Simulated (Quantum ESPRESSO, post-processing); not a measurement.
# AlN, zinc blende or diamond type, strained in the (001) plane, stepped through biaxial strain in the plane, part 6 of 6

What law, if any, do the results for AlN, zinc blende or diamond type, strained in the (001) plane follow against biaxial strain in the plane?

Quantum ESPRESSO 7.5; plane-wave DFT, PBE, GBRV ultrasoft pseudopotentials.

So far. Step 6 (Relaxing cell and ions, -3 %):  The last row is no step: it is a fresh SCF in the final cell with a new plane-wave basis, -1 meV from the row before. Step 9 (Variable-cell relaxation, 3 %):  The last row is no step: it is a fresh SCF in the final cell with a new plane-wave basis, +1 meV from the row before.

The structure was built from a prototype and need not be the compound's stable phase.

## (12) Relaxing cell and ions, 4 %

The input, m8.relax.in:

```
&control
  prefix = 'm8.relax'
  outdir = './out'
  pseudo_dir = './pseudo'
  nstep = 40
  forc_conv_thr = 0.001
  calculation = 'vc-relax'
/
&system
  ibrav = 0
  nat = 4
  ntyp = 2
  ecutwfc = 50
  ecutrho = 250
  occupations = 'fixed'
/
&electrons
  conv_thr = 1e-10
  mixing_beta = 0.6
  electron_maxstep = 120
/
&ions
/
&cell
  cell_dofree = 'z'
  press_conv_thr = 0.3
/
ATOMIC_SPECIES
  Al  26.9815  al_pbe_v1.uspp.F.UPF
  N   14.0070  n_pbe_v1.2.uspp.F.UPF
CELL_PARAMETERS angstrom
  3.23997561264000 0.00000000000000 0.00000000000000
  0.00000000000000 3.23997561264000 0.00000000000000
  0.00000000000000 0.00000000000000 4.40578175600000
ATOMIC_POSITIONS crystal
  Al  0.000000000000 0.000000000000 0.000000000000
  N   0.500000000000 0.000000000000 0.250000042900
  Al  0.500000000000 0.500000000000 0.500000000000
  N   0.000000000000 0.500000000000 0.749999957100
K_POINTS automatic
  8 8 6 0 0 0
```

On the command line:

```
$ OMP_NUM_THREADS=1 mpirun -n 4 pw.x -nk 4 -in m8.relax.in > m8.relax.out
```

Log:

```text
[banner, memory and clock lines left out]
Program PWSCF v.7.5 starts
[...]
Message from routine setup:
[...]
number of electrons       =        16.00
     number of Kohn-Sham states=            8
     kinetic-energy cutoff     =      50.0000  Ry
     charge density cutoff     =     250.0000  Ry
[...]
number of k points=    60
[...]
Dense  grid:    20821 G-vectors     FFT dimensions: (  32,  32,  45)
[...]
Starting wfcs are   16 randomized atomic wfcs
[...]
estimated scf accuracy    <       1.19128840 Ry
[...]
estimated scf accuracy    <       0.44118286 Ry
[...]
estimated scf accuracy    <       0.01737834 Ry
[...]
estimated scf accuracy    <       0.01908884 Ry
[...]
estimated scf accuracy    <       0.00220630 Ry
[...]
estimated scf accuracy    <       0.00030156 Ry
[...]
estimated scf accuracy    <       0.00008857 Ry
[...]
estimated scf accuracy    <       0.00005646 Ry
[...]
estimated scf accuracy    <       0.00000589 Ry
[...]
estimated scf accuracy    <       0.00000232 Ry
[...]
estimated scf accuracy    <       0.00000079 Ry
[...]
estimated scf accuracy    <       0.00000006 Ry
[...]
estimated scf accuracy    <          4.6E-10 Ry
[...]
estimated scf accuracy    <       0.00000001 Ry
[...]
estimated scf accuracy    <          4.4E-10 Ry
[...]
estimated scf accuracy    <          3.7E-10 Ry
[...]
highest occupied level (ev):     6.0252
!    total energy              =     -54.08344328 Ry
     estimated scf accuracy    <          2.0E-11 Ry
[...]
one-electron contribution =      -4.13970283 Ry
     hartree contribution      =      11.71397351 Ry
     xc contribution           =     -19.53861821 Ry
     ewald contribution        =     -42.11909575 Ry
     convergence has been achieved in  17 iterations
[...]
Total force =     0.000002     Total SCF correction =     0.000000
[...]
estimated scf accuracy    <       0.00009110 Ry
[...]
estimated scf accuracy    <       0.00001780 Ry
[...]
estimated scf accuracy    <       0.00000190 Ry
[...]
estimated scf accuracy    <       0.00000021 Ry
[...]
estimated scf accuracy    <       0.00000005 Ry
[...]
estimated scf accuracy    <          4.4E-09 Ry
[...]
estimated scf accuracy    <          6.6E-10 Ry
[...]
estimated scf accuracy    <          5.6E-10 Ry
[...]
highest occupied level (ev):     6.2315
!    total energy              =     -54.08629288 Ry
     estimated scf accuracy    <          7.8E-11 Ry
[...]
one-electron contribution =      -3.78503480 Ry
     hartree contribution      =      11.64247505 Ry
     xc contribution           =     -19.57914668 Ry
     ewald contribution        =     -42.36458646 Ry
     convergence has been achieved in   9 iterations
[...]
Total force =     0.000001     Total SCF correction =     0.000000
[...]
estimated scf accuracy    <       0.00010717 Ry
[...]
estimated scf accuracy    <       0.00002025 Ry
[...]
estimated scf accuracy    <       0.00000223 Ry
[...]
estimated scf accuracy    <       0.00000024 Ry
[...]
estimated scf accuracy    <       0.00000006 Ry
[...]
estimated scf accuracy    <          4.1E-09 Ry
[...]
estimated scf accuracy    <          7.4E-10 Ry
[...]
estimated scf accuracy    <          5.6E-10 Ry
[...]
estimated scf accuracy    <          7.6E-11 Ry
[...]
estimated scf accuracy    <          6.3E-11 Ry
[...]
highest occupied level (ev):     6.4654
!    total energy              =     -54.08801167 Ry
     estimated scf accuracy    <          2.2E-13 Ry
[...]
one-electron contribution =      -3.37869679 Ry
     hartree contribution      =      11.56000725 Ry
     xc contribution           =     -19.62430061 Ry
     ewald contribution        =     -42.64502153 Ry
     convergence has been achieved in  11 iterations
[...]
Total force =     0.000000     Total SCF correction =     0.000000
[...]
estimated scf accuracy    <       0.00004430 Ry
[...]
estimated scf accuracy    <       0.00000861 Ry
[...]
estimated scf accuracy    <       0.00000099 Ry
[...]
estimated scf accuracy    <       0.00000011 Ry
[...]
estimated scf accuracy    <       0.00000002 Ry
[...]
estimated scf accuracy    <          2.9E-09 Ry
[...]
estimated scf accuracy    <          5.3E-10 Ry
[...]
estimated scf accuracy    <          4.3E-10 Ry
[...]
estimated scf accuracy    <          1.5E-11 Ry
[...]
estimated scf accuracy    <          2.3E-12 Ry
[...]
highest occupied level (ev):     6.6223
!    total energy              =     -54.08832656 Ry
     estimated scf accuracy    <          7.9E-13 Ry
[...]
one-electron contribution =      -3.10409929 Ry
     hartree contribution      =      11.50402029 Ry
     xc contribution           =     -19.65411059 Ry
     ewald contribution        =     -42.83413698 Ry
     convergence has been achieved in  11 iterations
[...]
Total force =     0.000001     Total SCF correction =     0.000000
[...]
estimated scf accuracy    <          2.8E-09 Ry
[...]
estimated scf accuracy    <          5.1E-10 Ry
[...]
estimated scf accuracy    <          5.9E-11 Ry
[...]
estimated scf accuracy    <          5.4E-12 Ry
[...]
estimated scf accuracy    <          1.5E-12 Ry
[...]
highest occupied level (ev):     6.6210
!    total energy              =     -54.08832659 Ry
     estimated scf accuracy    <          1.6E-13 Ry
[...]
one-electron contribution =      -3.10636494 Ry
     hartree contribution      =      11.50448784 Ry
     xc contribution           =     -19.65386868 Ry
     ewald contribution        =     -42.83258080 Ry
     convergence has been achieved in   6 iterations
[...]
Total force =     0.000000     Total SCF correction =     0.000000
[...]
number of electrons       =        16.00
     number of Kohn-Sham states=            8
     kinetic-energy cutoff     =      50.0000  Ry
     charge density cutoff     =     250.0000  Ry
[...]
number of k points=    60
[...]
Dense  grid:    19891 G-vectors     FFT dimensions: (  32,  32,  40)
[...]
Starting wfcs are   16 randomized atomic wfcs
[...]
estimated scf accuracy    <       1.17672823 Ry
[...]
estimated scf accuracy    <       0.37176004 Ry
[...]
estimated scf accuracy    <       0.01490990 Ry
[...]
estimated scf accuracy    <       0.01492224 Ry
[...]
estimated scf accuracy    <       0.00153747 Ry
[...]
estimated scf accuracy    <       0.00038629 Ry
[...]
estimated scf accuracy    <       0.00001544 Ry
[...]
estimated scf accuracy    <       0.00002975 Ry
[...]
estimated scf accuracy    <       0.00000011 Ry
[...]
estimated scf accuracy    <       0.00000014 Ry
[...]
estimated scf accuracy    <       0.00000043 Ry
[...]
estimated scf accuracy    <       0.00000010 Ry
[...]
estimated scf accuracy    <          1.5E-09 Ry
[...]
estimated scf accuracy    <          1.3E-09 Ry
[...]
estimated scf accuracy    <          1.3E-11 Ry
[...]
estimated scf accuracy    <          1.2E-11 Ry
[...]
estimated scf accuracy    <          3.5E-11 Ry
[...]
estimated scf accuracy    <          1.1E-11 Ry
[...]
highest occupied level (ev):     6.6211
!    total energy              =     -54.08821896 Ry
     estimated scf accuracy    <          9.7E-14 Ry
[...]
one-electron contribution =      -3.10612791 Ry
     hartree contribution      =      11.50432889 Ry
     xc contribution           =     -19.65383914 Ry
     ewald contribution        =     -42.83258080 Ry
     convergence has been achieved in  19 iterations
[...]
Total force =     0.000001     Total SCF correction =     0.000000
[...]
```

It took 46 s on 4 MPI ranks of Intel Xeon at 2.70GHz, shared host; peak memory 0.28 GiB.

Relaxation path:

| step | energy less that of the first step (eV) | largest force (eV/Å) | volume (Å³) |
| --- | --- | --- | --- |
| 1 | 0.0000 | 0.0000 | 46.25 |
| 2 | -0.0388 | 0.0000 | 45.48 |
| 3 | -0.0622 | 0.0000 | 44.63 |
| 4 | -0.0664 | 0.0000 | 44.08 |
| 5 | -0.0664 | 0.0000 | 44.09 |
| 6 | -0.0650 | 0.0000 | 44.09 |

| conventional cell, symmetrised | before | after | change |
| --- | --- | --- | --- |
| a (Å) | 3.240 | 3.240 | +0.0 % |
| b (Å) | 3.240 | 3.240 | +0.0 % |
| c (Å) | 4.406 | 4.200 | -4.7 % |
| volume (Å³/atom) | 11.56 | 11.02 | -4.7 % |

Final coordinates:

```xyz
4
Lattice="3.2400 0.0000 0.0000 0.0000 3.2400 0.0000 0.0000 0.0000 4.1996" Properties=species:S:1:pos:R:3 pbc="T T T"
Al    0.0000    0.0000    0.0000
N     1.6200    0.0000    1.0499
Al    1.6200    1.6200    2.0998
N     0.0000    1.6200    3.1497
```

 The last row is no step: it is a fresh SCF in the final cell with a new plane-wave basis, +1 meV from the row before.

Read from the output:

- free energy: -735.9077 eV
- valence top, on the run's zero: 6.621 eV

## (13) SCF with pw.x, 4 %

The input, m8.scf.in:

```
&control
  prefix = 'm8.scf'
  outdir = './out'
  pseudo_dir = './pseudo'
  calculation = 'scf'
  tprnfor = .true.
/
&system
  ibrav = 0
  nat = 4
  ntyp = 2
  ecutwfc = 40
  ecutrho = 200
  occupations = 'fixed'
  nbnd = 12
/
&electrons
  conv_thr = 1e-09
  mixing_beta = 0.6
  electron_maxstep = 120
/
ATOMIC_SPECIES
  Al  26.9815  al_pbe_v1.uspp.F.UPF
  N   14.0070  n_pbe_v1.2.uspp.F.UPF
CELL_PARAMETERS angstrom
  3.23997561300000 0.00000000000000 0.00000000000000
  0.00000000000000 3.23997561300000 0.00000000000000
  0.00000000000000 0.00000000000000 4.19959916400000
ATOMIC_POSITIONS crystal
  Al  0.000000000000 0.000000000000 0.000000000000
  N   0.500000000000 0.000000000000 0.250000236400
  Al  0.500000000000 0.500000000000 0.500000000000
  N   0.000000000000 0.500000000000 0.749999763600
K_POINTS automatic
  8 8 6 0 0 0
```

On the command line:

```
$ OMP_NUM_THREADS=1 mpirun -n 4 pw.x -nk 4 -in m8.scf.in > m8.scf.out
```

Log:

```text
[banner, memory and clock lines left out]
Program PWSCF v.7.5 starts
[...]
Message from routine setup:
[...]
number of electrons       =        16.00
     number of Kohn-Sham states=           12
     kinetic-energy cutoff     =      40.0000  Ry
     charge density cutoff     =     200.0000  Ry
[...]
number of k points=    60
[...]
Dense  grid:    14243 G-vectors     FFT dimensions: (  27,  27,  36)
[...]
Starting wfcs are   16 randomized atomic wfcs
[...]
estimated scf accuracy    <       1.18819340 Ry
[...]
estimated scf accuracy    <       0.47480942 Ry
[...]
estimated scf accuracy    <       0.00812702 Ry
[...]
estimated scf accuracy    <       0.00559338 Ry
[...]
estimated scf accuracy    <       0.00043234 Ry
[...]
estimated scf accuracy    <       0.00009072 Ry
[...]
estimated scf accuracy    <       0.00001876 Ry
[...]
estimated scf accuracy    <       0.00000409 Ry
[...]
estimated scf accuracy    <       0.00000021 Ry
[...]
estimated scf accuracy    <       0.00000010 Ry
[...]
highest occupied, lowest unoccupied level (ev):     6.6213    9.5113
!    total energy              =     -54.08790765 Ry
     estimated scf accuracy    <          4.5E-10 Ry
[...]
one-electron contribution =      -3.10543291 Ry
     hartree contribution      =      11.50385192 Ry
     xc contribution           =     -19.65374585 Ry
     ewald contribution        =     -42.83258081 Ry
     convergence has been achieved in  11 iterations
[...]
Total force =     0.000015     Total SCF correction =     0.000002
[...]
```

Wall time 6.1 s (4 MPI ranks); peak memory 0.24 GiB; 22 s of CPU time.

Read from the output:

* free energy: -735.9035 eV
* conduction bottom, on the run's zero: 9.511 eV
* gap by band count: 2.890 eV

## (14) Complex band structure, 4 %

The input, m8.cbs.in:

```
&inputcond
  outdir = './out'
  prefixl = 'm8.scf'
  band_file = 'm8.cbs'
  ikind = 0
  ewind = 4.0
  epsproj = 1e-05
  nz1 = 7
  energy0 = 6.0
  denergy = -0.15
/
3
  0.00000000 0.00000000 1.00000000
  0.50000000 0.00000000 1.00000000
  0.50000000 0.50000000 1.00000000
48
```

On the command line:

```
$ OMP_NUM_THREADS=1 mpirun -n 4 pwcond.x -in m8.cbs.in > m8.cbs.out
```

Log:

```text
[banner, memory and clock lines left out]
Program PWCOND v.7.5 starts
[citation notice left out]

[...]
./out/m8.scf.save/

     IMPORTANT: XC functional enforced from input :
     Exchange-correlation= PBE
                           (   1   4   3   4   0   0   0)
     Any further DFT definition will be discarded
     Please, verify this is what you really want

     Reading collected, re-writing distributed wavefunctions

===== INPUT FILE containing the left lead =====

     GEOMETRY:

     lattice parameter (alat)  =       6.1227  a.u.
[...]
Right moving states:
   k1(2pi/a)   k2(2pi/a)   E-Ef (eV)
 Left moving states:
   k1(2pi/a)   k2(2pi/a)   E-Ef (eV)
[... further energies and points left out ...]
---  E-Ef =   -0.9000000  k =    0.5000000   0.5000000
---  ie =         47  ik =          3
 Nchannels of the left tip =            0
 Right moving states:
   k1(2pi/a)   k2(2pi/a)   E-Ef (eV)
 Left moving states:
   k1(2pi/a)   k2(2pi/a)   E-Ef (eV)

---  E-Ef =   -1.0500000  k =    0.5000000   0.5000000
---  ie =         48  ik =          3
 Nchannels of the left tip =            0
 Right moving states:
   k1(2pi/a)   k2(2pi/a)   E-Ef (eV)
 Left moving states:
   k1(2pi/a)   k2(2pi/a)   E-Ef (eV)

[...]
```

Run time: 78 s. Hardware: 4 MPI ranks; peak memory 0.24 GiB.

K across = (0, 0) in the cell's reciprocal vectors; values within 0.0025 1/Å of each other count once, columns are sorted by size at each energy, a dash where no further value was kept. The Im kz of the slowest decaying states by energy, zero at the highest filled level of the SCF mesh:

| energy (eV) | decay 1 (Å⁻¹) | decay 2 (Å⁻¹) | decay 3 (Å⁻¹) |
| --- | --- | --- | --- |
| -1.05 | 0.6 | 1.47 | 2.04 |
| -0.75 | 0.582 | 1.44 | 2.02 |
| -0.60 | 0.572 | 1.43 | 2.01 |
| -0.30 | 0.039 | 0.043 | 0.552 |
| -0.15 | 0.227 | 0.541 | 1.39 |
| 0.00 | 0.016 | 0.313 | 0.53 |
| 0.15 | 0.104 | 0.377 | 0.519 |
| 0.45 | 0.169 | 0.471 | 0.494 |
| 0.60 | 0.189 | 0.481 | 0.508 |
| 0.90 | 0.217 | 0.453 | 0.569 |
| 1.20 | 0.233 | 0.421 | 0.619 |
| 1.35 | 0.238 | 0.404 | 0.641 |
| 1.65 | 0.243 | 0.366 | 0.679 |
| 1.80 | 0.242 | 0.345 | 0.696 |
| 2.10 | 0.235 | 0.297 | 0.726 |
| 2.40 | 0.221 | 0.236 | 0.752 |
| 2.55 | 0.198 | 0.211 | 0.763 |
| 2.85 | 0.068 | 0.181 | 0.785 |
| 3.15 | 0.134 | 0.803 | 1.04 |
| 3.30 | 0.095 | 0.812 | 1.02 |
| 3.60 | 0.827 | 0.984 | 1.63 |
| 3.75 | 0.834 | 0.963 | 1.61 |
| 4.05 | 0.846 | 0.921 | 1.58 |
| 4.35 | 0.858 | 0.876 | 1.55 |
| 4.50 | 0.852 | 0.863 | 1.53 |
| 4.80 | 0.803 | 0.872 | 1.50 |
| 5.10 | 0.75 | 0.881 | 1.46 |
| 5.25 | 0.722 | 0.885 | 1.45 |
| 5.55 | 0.662 | 0.892 | 1.41 |
| 5.70 | 0.629 | 0.896 | 1.39 |
| 6.00 | 0.119 | 0.559 | 0.903 |

## (15) The series side by side

The series in one table, energies over the lowest:

| biaxial strain in the plane | energy (eV) | gap on the mesh (eV) | peak of the slowest decay at Γ (1/Å) | energy of that peak over the valence top (eV) |
| --- | --- | --- | --- | --- |
| -4 % | 0.1331 | 3.055 | 0.297 | 1.8 |
| -3 % | 0.0730 | 3.126 | 0.29 | 1.8 |
| -2 % | 0.0317 | 3.185 | 0.284 | 1.8 |
| -1 % | 0.0079 | 3.244 | 0.277 | 1.8 |
| 0 % | 0.0000 | 3.299 | 0.27 | 1.8 |
| 1 % | 0.0067 | 3.18 | 0.263 | 1.8 |
| 2 % | 0.0268 | 3.071 | 0.256 | 1.65 |
| 3 % | 0.0589 | 2.975 | 0.249 | 1.65 |
| 4 % | 0.1019 | 2.89 | 0.243 | 1.65 |

## (16) A check by hand

Within ±2 % E = 73.1 eV × ε². With E = V M ε² for equal strain along both axes, M = 73.1/42.76 Å³ × 160.2 = 274 GPa.

## (17) Outcome

```yaml
gap_on_the_mesh_at_minus_4_and_at_4: 3.05, 2.89 eV
peak_of_the_slowest_decay_at_gamma_at_minus_4_and_at_4: 0.30, 0.24 1/Å
energy_of_that_peak_over_the_valence_top_at_minus_4_and_at_4: 1.80, 1.65 eV
biaxial_modulus_with_c_free: 274 GPa
```

The series holds 9 members; biaxial modulus, with c free: 274 GPa (PBE, GBRV ultrasoft). From -4 % to 4 % the gap on the mesh goes from 3.05 to 2.89 eV by way of 3.30 at 0 %. Strain of either sign splits the degenerate band edges, which is one way to get a peak at zero. From -4 % to 4 % the peak of the slowest decay at Γ falls from 0.30 to 0.24 1/Å. From -4 % to 4 % the energy of that peak over the valence top falls from 1.80 to 1.65 eV. Atoms keep their symmetric sites, so polar or tilted distortions are left out; semilocal gaps and decay constants are too small; no spin-orbit coupling; three points across.

[Logs are printed without paths, hosts, clocks, repeated set-up lines and the standing remarks that a program may print on its own settings, such as how far it seeks lower states.]

[Hosts, paths, dates, database ids (printed as entryN), source tags and the programs' standing remarks are cut or masked in the printed files.]

[Maps of the electrostatic potential energy from the unnamed code leave out the sawtooth potential of an applied field or a dipole correction, so their vacuum need not be flat; planar profiles and work functions include it.]
